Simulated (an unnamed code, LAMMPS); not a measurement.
# Charge trapping in amorphous 64SiO2-25Y2O3-11Al2O3 (mol %) (164 atoms), part 3 of 4

Aim: add and remove one electron in amorphous 64SiO2-25Y2O3-11Al2O3 (mol %) (164 atoms), with atoms held and relaxed, and read trapping energy and localisation.

unnamed code; Kohn-Sham DFT, LDA, PAW (set soft_2), plane waves.

The cell: 28 Si, 22 Y, 10 Al and 104 O. The quench rate of 300 K/ps is orders of magnitude faster than experiment. The starting topology of bonds comes from the classical model. The Brillouin zone is sampled at Γ only, in a cell whose shortest periodic width is 13 Å.

So far. Step 3 (Relaxation): The relaxation converged after 11 steps, 5.79 eV below its start, with a largest force component of 0.022 eV/Å. Step 5 (An extra electron, atoms held): An extra electron, atoms held: the energy stands 7.94 eV above that of the reference, with a moment of 0.94 μB.

### 6. An extra electron, atoms relaxed

The atoms now respond to the charge; the energy gained comes from screening by the atoms, from trapping if the charge localises, and from any strain left in the reference.

File input.yaml:

```yaml
crystal:
  lattice:
    - [13.2503, 0.0, 0.0]
    - [0.0, 13.2503, 0.0]
    - [0.0, 0.0, 13.2503]
  atoms:
    [... the 164 atom lines of step 4 ...]
total_charge: -1
kpoints:
  mp_grid: { grid: [1, 1, 1] }
hamiltonian:
  xc: lda
scf:
  occupations: { method: fermi_dirac, width: 0.01 }
  lower_state_search: "off"
output:
  forces: true
magnetization:
  spin_polarized: true
  initial_magnetization: 1
relax:
  f_tol: 0.05
  max_steps: 90
```

Command:

```bash
> dft run input.yaml --threads 8 --pin off --max-ram 15872MiB --backend cpu --events-out ev --progress --plain --runs-dir out
```

Numbers of over 12 decimals in the logs are rounded to 6 here.

Output:

```text
[...]
Crystal: 164 atoms, lattice volume = 2326.361 Å³
Basis set: ecut = 420 eV, 45553 PW (Γ)
Bands: 669, of which v1, the nominal top of the filled ones, is band 505 counted from 1 (504 counted from 0)
Symmetry: 1 space group operations
[...]
k-points: 1
[...]
Starting moments: Σ|m| = 1 μB on 164 of 164 sites
[...]
SCF iter   1: F=—  HF=-162635.246668 eV  |F-HF|=—  |Δ(HF+E_count)|=         —  Δρ=3.99e-2 (↑3.92e-2 ↓3.99e-2)  dr2=2.64e2  dr2_m=4.23e-1  M=1.000 μB ∫|m|=1.068 μB  β_m=1.00  ethr=3.10e-3  ⟨swp⟩=6.0  Hψ=4962  notcnv=0  defer=296
[...]
SCF iter   4: F=—  HF=-162558.237033 eV  |F-HF|=—  |Δ(HF+E_count)|=    1.69e1  Δρ=8.91e-3 (↑8.91e-3 ↓7.94e-3)  dr2=2.23e1  dr2_m=9.37e-2  M=0.066 μB ∫|m|=0.166 μB  β_m=0.30  ethr=3.10e-3  ⟨swp⟩=3.0  Hψ=3042  notcnv=0  defer=314
[...]
SCF iter   9: F=—  HF=-162551.147210 eV  |F-HF|=—  |Δ(HF+E_count)|=   2.73e-1  Δρ=1.41e-3 (↑1.41e-3 ↓1.31e-3)  dr2=7.25e-1  dr2_m=4.26e-3  M=0.126 μB ∫|m|=0.149 μB  β_m=0.30  ethr=1.62e-4  ⟨swp⟩=6.0  Hψ=2040  notcnv=0  defer=320
[...]
SCF iter  11: F=—  HF=-162551.088850 eV  |F-HF|=—  |Δ(HF+E_count)|=   4.82e-2  Δρ=5.89e-4 (↑5.89e-4 ↓5.76e-4)  dr2=3.96e-1  dr2_m=1.40e-4  M=0.388 μB ∫|m|=0.397 μB  β_m=0.71  ethr=6.31e-5  ⟨swp⟩=3.0  Hψ=1034  notcnv=0  defer=320
[...]
SCF iter  22: F=—  HF=-162550.963300 eV  |F-HF|=—  |Δ(HF+E_count)|=   2.57e-5  Δρ=1.12e-5 (↑1.12e-5 ↓1.04e-5)  dr2=8.20e-5  dr2_m=4.21e-7  M=0.938 μB ∫|m|=0.988 μB  β_m=0.90  ethr=1.73e-8  ⟨swp⟩=2.0  Hψ=1648  notcnv=0  defer=320
SCF iter  23: F=-162550.963249 eV  HF=-162550.963292 eV  |F-HF|=4.29e-5  |Δ(HF+E_count)|=   7.44e-6  Δρ=1.39e-5 (↑1.38e-5 ↓1.39e-5)  dr2=4.82e-5  dr2_m=1.15e-8  M=0.936 μB ∫|m|=0.986 μB  ethr=6.19e-9  ⟨swp⟩=3.0  Hψ=2978  notcnv=0
SCF 1 converged in 23 iterations: F = -162550.963249 eV  dr2 = 4.82e-5
[...]
relax step   1: F+E_penalty+E_count = -162550.96324940 eV  Δ(F+E_penalty+E_count) = +0.000e0 eV  max|allowed force component| = 3.897e-1 eV/Å  Δτ_max = 0.0000 Å  (23 SCF iters, dr2 threshold 6.25e-5 eV, accepted)
[...]
relax step   2: F+E_penalty+E_count = -162551.00261381 eV  Δ(F+E_penalty+E_count) = -3.936e-2 eV  max|allowed force component| = 1.427e-1 eV/Å  Δτ_max = 0.0422 Å  (7 SCF iters, dr2 threshold 9.49e-6 eV, accepted)
[...]
relax step   3: F+E_penalty+E_count = -162551.01316079 eV  Δ(F+E_penalty+E_count) = -1.055e-2 eV  max|allowed force component| = 1.161e-1 eV/Å  Δτ_max = 0.0194 Å  (8 SCF iters, accepted)
[...]
relax step   4: F+E_penalty+E_count = -162550.97094010 eV  Δ(F+E_penalty+E_count) = +4.222e-2 eV  max|allowed force component| = 2.508e-1 eV/Å  Δτ_max = 0.1858 Å  (10 SCF iters, rejected (line search))
[...]
relax step   5: F+E_penalty+E_count = -162551.02230154 eV  Δ(F+E_penalty+E_count) = -9.141e-3 eV  max|allowed force component| = 3.770e-2 eV/Å  Δτ_max = 0.0408 Å  (10 SCF iters, accepted)
SCF converged after 10 iterations
Magnetization: 0.9981 μB (504.9990 up, 504.0010 down)
Absolute magnetization: 1.0507 μB (∫|ρ↑−ρ↓|, with the PAW one-centre terms)
[...]
Per-site moments (μB) at R_I (Å): [(5.539398012340263e-5, 0.656977), (0.000215885, 0.661759), (0.00020594, 0.656561), (0.000399783, 0.662196), (0.000322312, 0.650657), [...]
Free energy (F): -162551.022302 eV
[...]
Internal energy: -162551.022147 eV  (E = F + TS)
E sigma→0 (E₀):  -162551.022224 eV
Entropy (-TS):   -0.000155 eV (-0.001 meV/atom)
Fermi energy:    7.893115 eV
[...]
Σ components = -162551.022302   (vs F -162551.022302, Δ=0.00e0)
--- Forces (eV/Å), atoms counted from 1 ---
  atom   1  Si    -0.00240405    -0.01328055    -0.00904045
  atom   2  Si     0.00764796     0.00564573     0.00630488
  atom   3  Si    -0.00861395     0.00889573    -0.00034471
  atom   4  Si    -0.00139343    -0.00311146    -0.00247297
[...]
atom 164  O     -0.02296217     0.00342540     0.01270418
  max |Σ_I F_I| component: 1.56e-4 eV/Å
--- Relaxed structure (5 steps of the walk, 4 accepted, 0 SCFs on fresh bases) ---
  F+E_penalty+E_count = -162551.02230154 eV   max|allowed force component| = 3.770e-2 eV/Å
  atoms:
    - { symbol: Si, position: [0.325405, 0.817536, 0.606280] }
    - { symbol: Si, position: [0.753708, 0.020851, 0.320106] }
    - { symbol: Si, position: [0.118028, 0.846450, 0.099941] }
    - { symbol: Si, position: [0.948791, 0.760295, 0.718114] }
[...]
- { symbol: O, position: [0.559557, 0.283220, 0.052129] }
```

Elapsed: 4.6 min, on 8 threads of Arm Neoverse V1, shared host; peak memory 6.6 GiB; 36 min of CPU time.

The relaxation converged after 5 steps, 0.0591 eV below its start, with a largest force component of 0.038 eV/Å.

An extra electron, atoms relaxed: the energy stands 7.88 eV above that of the reference, with a moment of 1.00 μB.

### 7. An extra electron, levels at the relaxed geometry

A single point at the new geometry gives levels and spin density.

File input.yaml:

```yaml
crystal:
  lattice:
    - [13.2503, 0.0, 0.0]
    - [0.0, 13.2503, 0.0]
    - [0.0, 0.0, 13.2503]
  atoms:
    - { symbol: Si, position: [0.3254, 0.81754, 0.60628] }
    - { symbol: Si, position: [0.75371, 0.02085, 0.32011] }
    - { symbol: Si, position: [0.11803, 0.84645, 0.09994] }
    - { symbol: Si, position: [0.94879, 0.76029, 0.71811] }
    - { symbol: Si, position: [0.84094, 0.22828, 0.56209] }
    - { symbol: Si, position: [0.87116, 0.45268, 0.80341] }
    [... 152 atom lines left out ...]
    - { symbol: O, position: [0.82814, 0.79383, 0.52741] }
    - { symbol: O, position: [0.41035, 0.55145, 0.8474] }
    - { symbol: O, position: [0.13611, 0.3186, 0.27418] }
    - { symbol: O, position: [0.9831, 0.51031, 0.78394] }
    - { symbol: O, position: [0.43721, 0.58872, 0.28863] }
    - { symbol: O, position: [0.55956, 0.28322, 0.05213] }
total_charge: -1
kpoints:
  mp_grid: { grid: [1, 1, 1] }
hamiltonian:
  xc: lda
scf:
  occupations: { method: fermi_dirac, width: 0.01 }
  lower_state_search: "off"
output:
  forces: true
  stress: true
  populations: true
  dos:
    method: { smearing: { sigma: 0.08 } }
    de: 0.1
    projected: { site_lists: { Al: [Al], O: [O], Si: [Si], "Y": ["Y"] } }
  eigenvalues: true
  write_density: true
  write_potential: true
  volumetric_format: npy
magnetization:
  spin_polarized: true
  initial_magnetization: 1
```

Output:

```text
[...]
Crystal: 164 atoms, lattice volume = 2326.361 Å³
Basis set: ecut = 420 eV, 45553 PW (Γ)
Bands: 669, of which v1, the nominal top of the filled ones, is band 505 counted from 1 (504 counted from 0)
Symmetry: 1 space group operations
[...]
k-points: 1
[...]
Starting moments: Σ|m| = 1 μB on 164 of 164 sites
[...]
SCF iter   1: F=—  HF=-162634.640591 eV  |F-HF|=—  |Δ(HF+E_count)|=         —  Δρ=4.00e-2 (↑3.92e-2 ↓4.00e-2)  dr2=2.62e2  dr2_m=4.26e-1  M=1.000 μB ∫|m|=1.070 μB  β_m=1.00  ethr=3.10e-3  ⟨swp⟩=6.0  Hψ=4954  notcnv=0  defer=294
[...]
SCF iter  24: F=-162551.022284 eV  HF=-162551.022284 eV  |F-HF|=7.57e-10  |Δ(HF+E_count)|=   1.31e-8  Δρ=2.47e-7 (↑2.34e-7 ↓2.47e-7)  dr2=5.93e-9  dr2_m=5.52e-11  M=0.998 μB ∫|m|=1.050 μB  ethr=2.52e-12  ⟨swp⟩=5.5  Hψ=6772  notcnv=0
SCF 1 converged in 24 iterations: F = -162551.022284 eV  dr2 = 5.93e-9
[...]
SCF converged after 24 iterations
Magnetization: 0.9981 μB (504.9990 up, 504.0010 down)
Absolute magnetization: 1.0507 μB (∫|ρ↑−ρ↓|, with the PAW one-centre terms)
[...]
Per-site moments (μB) at R_I (Å): [(5.5410771415216956e-5, 0.657015), (0.000215837, 0.661718), (0.00020588, 0.656535), (0.000399886, 0.662199), (0.000322346, [...]
Free energy (F): -162551.022284 eV
[...]
Internal energy: -162551.022130 eV  (E = F + TS)
E sigma→0 (E₀):  -162551.022207 eV
Entropy (-TS):   -0.000154 eV (-0.001 meV/atom)
Fermi energy:    7.893086 eV
[...]
--- Forces (eV/Å), atoms counted from 1 ---
  atom   1  Si    -0.00176167    -0.01612507    -0.00715844
  atom   2  Si     0.00962985     0.00766784     0.00319866
  atom   3  Si    -0.01058531     0.00931957     0.00045098
  atom   4  Si    -0.00177374    -0.00112707     0.00070932
  atom   5  Si     0.00255121     0.00040018    -0.03628735
  atom   6  Si     0.03050272     0.00876112     0.03188025
  atom   7  Si    -0.00353578     0.00390926    -0.00720550
  atom   8  Si    -0.03327945    -0.00007326    -0.01733135
  atom   9  Si     0.00085341    -0.00853533    -0.01808517
  atom  10  Si    -0.00696255     0.00275270     0.00022260
  atom  11  Si     0.00088115    -0.00555561    -0.00636378
  atom  12  Si     0.00426038    -0.00334753    -0.00236526
  atom  13  Si     0.00580368    -0.00660789     0.01185830
  atom  14  Si    -0.01265317     0.00300817     0.01250021
[...]
atom 163  O      0.00123500    -0.00359820     0.00463295
  atom 164  O     -0.02296886     0.00427289     0.01247322
  max |Σ_I F_I| component: 1.42e-4 eV/Å
--- Stress (GPa, compression-positive) ---
       -4.876932      -0.295707       1.251770
       -0.295707      -5.390301      -0.162952
        1.251770      -0.162952      -4.613378
  P = ⅓ Tr σ = -4.9602 GPa (-49.602 kbar)
--- Band table (eV) ---
[...]
--- Löwdin populations: 164 sites ---
  site symbol       q [e]    m [muB]
     0     Si      2.3018     0.0007
     1     Si      2.3544     0.0014
     2     Si      2.2935     0.0019
[...]
163      O      6.8230     0.0006
  spilling = 0.009010 (of n_electrons = 1009.000000)
```

Run time: 2.5 min. Hardware: 8 threads; peak memory 6.7 GiB; 19 min of CPU time.

An extra electron, levels at the relaxed geometry: the energy stands 7.88 eV above that of the reference, with a moment of 1.00 μB.

The levels nearest the highest filled one (over half full), pooled over k-points and spins:

```
level less the highest filled one (eV)  occupation
                                 -3.30           1
                                 -3.18           1
                                 -3.18           1
                                     0       0.999
                                 0.139       0.001
                                 0.483           0
                                 0.644           0
                                 0.806           0
```

Spin density in the ac plane at fractional y = 0.228, with atoms of Si and Y and Al and O within 0.2 Å of it.

Ten even steps from '0' (-0.30 × 1e-3 e/Å³) to '9' (5.79 × 1e-3 e/Å³), each cell a mean:
```
0000000000000000000000111111000231000
1100000000000000000011111111100000011
1110001100000000000011111111111122111
1110001100000100000000000001111222222
1100000000000100000000000110011223332
1000000000000001100000001332101111110
2000000000000001000000000124200000012
1111100000000000011000000001000000000
1221110000000001111000000000000000001
1122111000000011111100000000000000000
1123321100000011111110000000110000000
1235652100000001122110000001110000000
1246982110000000132210000001000000001
1123323420100001133100000011000000000
0000142145432112211000000111100000000
0000001477544432121000001111100000000
0000001344444454200000000011100000000
0000001122222222100000000000000000000
0000000111111111000021000110000000000
0000000011000000000000000111111100000
0000000100000011000000000011111110000
0000001100000000000000000011111100000
0000000000000000000000000011110000000
0000000000000000000000000111100110000
```
Columns run along a (13.3 Å), rows up along c (13.3 Å). Atoms in or near the plane, at fractional coordinates: Si at (0.84, 0.56), Y at (0.71, 0.75), Y at (0.31, 0.99), Y at (0.44, 0.38), Y at (0.43, 0.77), Al at (0.66, 0.29), O at (0.54, 0.24), O at (0.87, 0.00), O at (0.20, 0.86).

### 8. Neutral at the geometry of the electron

The neutral cell at the new geometry gives the energy of that geometry without the charge.

File input.yaml:

```yaml
crystal:
  lattice:
    - [13.2503, 0.0, 0.0]
    - [0.0, 13.2503, 0.0]
    - [0.0, 0.0, 13.2503]
  atoms:
    [... the 164 atom lines of step 7 ...]
kpoints:
  mp_grid: { grid: [1, 1, 1] }
hamiltonian:
  xc: lda
scf:
  occupations: { method: fixed }
output:
  forces: true
  stress: true
  populations: true
  dos:
    method: { smearing: { sigma: 0.08 } }
    de: 0.1
    projected: { site_lists: { Al: [Al], O: [O], Si: [Si], "Y": ["Y"] } }
  eigenvalues: true
```

Output:

```text
[...]
Crystal: 164 atoms, lattice volume = 2326.361 Å³
Basis set: ecut = 420 eV, 45553 PW (Γ)
Bands: 668, of which v1, the nominal top of the filled ones, is band 504 counted from 1 (503 counted from 0)
Symmetry: 1 space group operations
[...]
k-points: 1
[...]
SCF iter   1: F=—  HF=-162559.989765 eV  |F-HF|=—  |Δ(HF+E_count)|=         —  Δρ=1.40e-2  dr2=4.27e0  ethr=1.77e-3  ⟨swp⟩=6.0  Hψ=2740  notcnv=0  defer=162
[...]
SCF iter  11: F=—  HF=-162558.790279 eV  |F-HF|=—  |Δ(HF+E_count)|=   7.37e-8  Δρ=2.34e-6  dr2=1.13e-7  ethr=9.92e-12  ⟨swp⟩=15.0  Hψ=4266  notcnv=0
SCF iter  12: F=-162558.790279 eV  HF=-162558.790279 eV  |F-HF|=4.34e-9  |Δ(HF+E_count)|=   1.10e-8  Δρ=5.97e-7  dr2=1.05e-8  ethr=9.92e-12  ⟨swp⟩=4.0  Hψ=1591  notcnv=0
SCF 1 converged in 12 iterations: F = -162558.790279 eV  dr2 = 1.05e-8
[...]
SCF converged after 12 iterations
Free energy (F): -162558.790279 eV
[...]
Internal energy: -162558.790279 eV  (E = F + TS)
E sigma→0 (E₀):  -162558.790279 eV
Fermi energy:    4.700335 eV
[...]
Σ components = -162558.790279   (vs F -162558.790279, Δ=0.00e0)
--- Forces (eV/Å), atoms counted from 1 ---
  atom   1  Si    -0.02648682     0.03788281    -0.06149987
  atom   2  Si     0.01174529     0.07091345     0.09915130
  atom   3  Si     0.14506627     0.14624150     0.13060091
  atom   4  Si     0.10000765     0.13561318    -0.26799264
[...]
atom 164  O      0.03443183     0.05035397    -0.04307607
  max |Σ_I F_I| component: 1.14e-4 eV/Å
--- Stress (GPa, compression-positive) ---
       -4.805411      -0.345651       1.287416
       -0.345651      -5.389470      -0.174701
        1.287416      -0.174701      -4.502871
  P = ⅓ Tr σ = -4.8993 GPa (-48.993 kbar)
--- Band table (eV) ---
[...]
--- Löwdin populations: 164 sites ---
  site symbol       q [e]
     0     Si      2.2984
     1     Si      2.3510
     2     Si      2.2902
[...]
163      O      6.8218
  spilling = 0.008957 (of n_electrons = 1008.000000)
```

It took 50 s on 8 threads; peak memory 3.7 GiB; 6.4 min of CPU time.

Neutral at the geometry of the electron: the energy stands 0.116 eV above that of the reference.

[end of part 3 of 4]

[Logs are printed without paths, hosts, clocks, repeated set-up lines and the standing remarks that a program may print on its own settings, such as how far it seeks lower states.]

[Hosts, paths, dates, database ids (printed as entryN), source tags and the programs' standing remarks are cut or masked in the printed files.]
